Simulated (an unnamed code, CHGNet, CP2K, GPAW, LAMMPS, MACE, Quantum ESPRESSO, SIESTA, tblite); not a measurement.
# Running glassy 62SiO2-21K2O-18CaO (mol %) (110 atoms) with CP2K, part 2 of 2

How do the settings of CP2K change the result for glassy 62SiO2-21K2O-18CaO (mol %) (110 atoms)? A plane-wave run serves as the yardstick.

Program: CP2K 2026.2; the method stands at each step. Banners, paths, timers and routine set-up lines are dropped from the logs unmarked, and long logs keep their key lines alone; longer cuts are marked.

So far. Step 2 (PBE, DZVP-MOLOPT-SR, 600/50 Ry, OT DIIS): Forces lie 7.3 % from the reference's. Step 3 (PBE, DZVP-MOLOPT-SR, 600/50 Ry, TRS4 filter 1e-07, SCF …): Against the first run (7.3 %), the force difference from the reference is 7.6 % (12 SCF steps against 36).

**4. PBE, DZVP-MOLOPT-SR, 210/50 Ry, OT DIIS**

Method: Kohn-Sham DFT, PBE, GTH-PBE pseudopotentials, Gaussian and plane waves, DZVP-MOLOPT-SR-GTH, orbital transformation.

The input, input.inp:

```
&GLOBAL
  PROJECT cell
  RUN_TYPE ENERGY_FORCE
  PRINT_LEVEL LOW
&END GLOBAL
&FORCE_EVAL
  METHOD QS
  STRESS_TENSOR ANALYTICAL
  &DFT
    BASIS_SET_FILE_NAME BASIS_MOLOPT
    POTENTIAL_FILE_NAME GTH_POTENTIALS
    &MGRID
      CUTOFF 210
      REL_CUTOFF 50
    &END MGRID
    &QS
      EPS_DEFAULT 1.0E-12
    &END QS
    &SCF
      SCF_GUESS ATOMIC
      EPS_SCF 1.0E-06
      MAX_SCF 30
      &OT
        MINIMIZER DIIS
        PRECONDITIONER FULL_ALL
        ENERGY_GAP 0.001
      &END OT
      &OUTER_SCF
        EPS_SCF 1.0E-06
        MAX_SCF 8
      &END OUTER_SCF
      &PRINT
        &RESTART OFF
        &END RESTART
      &END PRINT
    &END SCF
    &XC
      &XC_FUNCTIONAL PBE
      &END XC_FUNCTIONAL
    &END XC
    &PRINT
      &MULLIKEN ON
      &END MULLIKEN
      &HIRSHFELD ON
        SHAPE_FUNCTION DENSITY
      &END HIRSHFELD
      &MO_CUBES
        NHOMO 1
        NLUMO 4
        WRITE_CUBE F
      &END MO_CUBES
    &END PRINT
  &END DFT
  &SUBSYS
    &CELL
      A 11.83285 0.00000 0.00000
      B 0.00000 11.83285 0.00000
      C 0.00000 0.00000 11.83285
    &END CELL
    &COORD
[... 110 atom lines left out: the same atoms as in the first run ...]
    &END COORD
    &KIND Si
      BASIS_SET DZVP-MOLOPT-SR-GTH-q4
      POTENTIAL GTH-PBE-q4
    &END KIND
    &KIND K
      BASIS_SET DZVP-MOLOPT-SR-GTH-q9
      POTENTIAL GTH-PBE-q9
    &END KIND
    &KIND Ca
      BASIS_SET DZVP-MOLOPT-SR-GTH-q10
      POTENTIAL GTH-PBE-q10
    &END KIND
    &KIND O
      BASIS_SET DZVP-MOLOPT-SR-GTH-q6
      POTENTIAL GTH-PBE-q6
    &END KIND
  &END SUBSYS
  &PRINT
    &FORCES ON
    &END FORCES
    &STRESS_TENSOR ON
    &END STRESS_TENSOR
  &END PRINT
&END FORCE_EVAL
```

On the command line:

```bash
$ OMP_NUM_THREADS=2 cp2k.psmp -i input.inp > output.txt
```

Numbers of over 12 decimals in the logs are rounded to 6 here.

What it wrote:

```text
CP2K| version string:                                       CP2K version 2026.2
 CP2K| Input file name                                                 input.inp
 GLOBAL| Basis set file name                                        BASIS_MOLOPT
 GLOBAL| Potential file name                                      GTH_POTENTIALS
[... lines left out ...]
  Total energy:                                             -1819.220417
[... lines left out ...]
  Step     Update method    Convergence         Total energy    Change
[... lines left out ...]
  *** SCF run converged in     6 steps ***
[... lines left out ...]
  Total energy:                                             -1819.227784
[... lines left out ...]
  outer SCF loop converged in   2 iterations or   36 steps
[... lines left out ...]
 Fermi Energy [eV] :    3.865161
[... lines left out ...]
 OT| Eigensolver reached convergence in 287 iterations
[... lines left out ...]
 ENERGY| Total FORCE_EVAL ( QS ) energy [hartree]          -1819.227784
[... lines left out ...]
 FORCES|      1  6.83115292E-03  3.91613460E-02  9.77408074E-04   3.97646953E-02
 FORCES|      2 -1.11743650E-02 -8.59970464E-03 -3.45178819E-02   3.72868009E-02
 FORCES|      3  1.69448271E-02  4.19382618E-02 -2.31490167E-02   5.08116320E-02
[...]
FORCES|    109  6.57865992E-03  1.32842556E-02 -1.86419993E-02   2.38175220E-02
 FORCES|    110 -1.32686990E-02  9.60873333E-03  2.53033312E-03   1.65767522E-02
 FORCES| Sum     8.23200667E-03  3.23006778E-02 -1.22245802E-02
 FORCES| Total atomic force                                       3.55040855E-02
 STRESS| Analytical stress tensor [bar]
 STRESS|                        x                   y                   z
 STRESS|      x        8.78499935630E+04  -3.89712203470E+03   1.46051328383E+03
 STRESS|      y       -3.89712203470E+03   6.79976850645E+04  -1.22826542380E+04
 STRESS|      z        1.46051328383E+03  -1.22826542380E+04   4.87397956299E+04
 STRESS| 1/3 Trace                                             6.81958247525E+04
```

Numbers from this run, and their distance from the reference:

```
r.m.s. force component                           : 1.408 eV/Å
r.m.s. difference of force components            : 167.2 meV/Å
longest difference of force vectors              : 588.3 meV/Å
force difference over r.m.s. force               : 11.79 %
slope of forces against the reference's          : 0.9858
correlation of force components                  : 0.993
gap (highest filled to lowest empty level) : 2.109 eV
gap difference                                   : -0.1186 eV
pressure                                         : 6.82 GPa
pressure difference                              : 0.4364 GPa
energy less the same-level run's                 : -12.09 meV/atom
r.m.s. force difference from the same-level run  : 133.9 meV/Å
```

This is a coarse setting, run to see what it loses.

Against the first run (7.3 %), the force difference from the reference is 12 %: the grid matters here.

The forces add up to 1.8 eV/Å instead of zero, usually a sign of too coarse a grid.

**5. Side by side**

Differences are against the plane-wave reference, forces as r.m.s. over components; share is that over the reference's r.m.s. force, slope the least-squares factor from reference forces to these. Total energies of different programs have different zeros and aren't compared.

```csv
run,"Δ force, r.m.s. (meV/Å)",share (%),slope,Δ pressure (GPa),Δ gap (eV),cores
reference,-,-,-,-,-,4
"CP2K PBE, DZVP-MOLOPT-SR, 600/50 Ry, OT DIIS",103,7.26,0.991,0.124,-0.103,4
"CP2K PBE, DZVP-MOLOPT-SR, 600/50 Ry, TRS4 filter 1e-07, SCF 1e-07",108,7.60,0.991,0.139,-,4
"CP2K PBE, DZVP-MOLOPT-SR, 210/50 Ry, OT DIIS (coarse)",167,11.8,0.986,0.436,-0.119,2
```

Rows marked coarse were listed beforehand as settings not expected to be converged; some can still land near the reference.

Mean charges by element (e), by run and scheme:

```csv
run,scheme,Si,K,Ca,O
reference,Löwdin,+1.68,+0.86,+1.76,-0.92
"CP2K PBE, DZVP-MOLOPT-SR, 600/50 Ry, OT DIIS",Mulliken,+0.71,+0.76,+1.08,-0.58
"CP2K PBE, DZVP-MOLOPT-SR, 600/50 Ry, OT DIIS",Hirshfeld,+0.48,+0.39,+0.48,-0.33
"CP2K PBE, DZVP-MOLOPT-SR, 600/50 Ry, TRS4 filter 1e-07, SCF 1e-07",Mulliken,+0.71,+0.76,+1.08,-0.58
```

The reference's Löwdin charges lack the electrons that the projection spills, 0.076 e an atom on average.

Within one program, basis, potentials and functional, energies share a zero. Each run against its twin at the usual cutoff or grid and solver:

```csv
run,twin,Δ energy (meV/atom),"Δ force, r.m.s. (meV/Å)"
"CP2K PBE, DZVP-MOLOPT-SR, 600/50 Ry, TRS4 filter 1e-07, SCF 1e-07","DZVP-MOLOPT-SR, 600/50 Ry, OT DIIS",0.0079,9.14
"CP2K PBE, DZVP-MOLOPT-SR, 210/50 Ry, OT DIIS","DZVP-MOLOPT-SR, 600/50 Ry, OT DIIS",-12.1,134
```

**6. Outcome**

- nearest in forces: CP2K PBE, DZVP-MOLOPT-SR, 600/50 Ry, OT DIIS, 7.3 %

The PBE runs in local orbitals, coarse settings apart, differ by 7.3 % (CP2K PBE, DZVP-MOLOPT-SR, 600/50 Ry, OT DIIS) to 7.6 % (CP2K PBE, DZVP-MOLOPT-SR, 600/50 Ry, TRS4 filter 1e-07, SCF 1e-07); basis, grid and potentials can all enter. Runs with settings chosen to be coarse differ by 12 % (CP2K PBE, DZVP-MOLOPT-SR, 210/50 Ry, OT DIIS), their programs' other errors included. At the same functional, gaps differ from the reference's 2.23 eV by between -0.12 and -0.10 eV. Charges hang on scheme and program or settings: among these rows the mean for Ca runs from +0.48 to +1.76 e. The quench rate of 10 K/ps is many orders above laboratory rates, so the cell is likely richer in defects and strain than a real sample. The network of bonds at the start is that of the classical potential that made the cell, and needn't be the one that DFT or experiment would give. The reference's stress is far from hydrostatic: its diagonal is 8.4, 6.4, 4.4 GPa, compression counted positive. The electronic-structure runs sample only Γ, in a cell whose shortest periodic width is 12 Å.

[Also dropped from logs without a mark: logging warnings of Python, and SIESTA's first energy breakdown and zero terms.]

[Logs are printed without paths, hosts, clocks, repeated set-up lines and the standing remarks that a program may print on its own settings, such as how far it seeks lower states.]

[Hosts, paths, dates, database ids (printed as entryN), source tags and the programs' standing remarks are cut or masked in the printed files.]

[This study's Quantum ESPRESSO runs used version 7.5.]
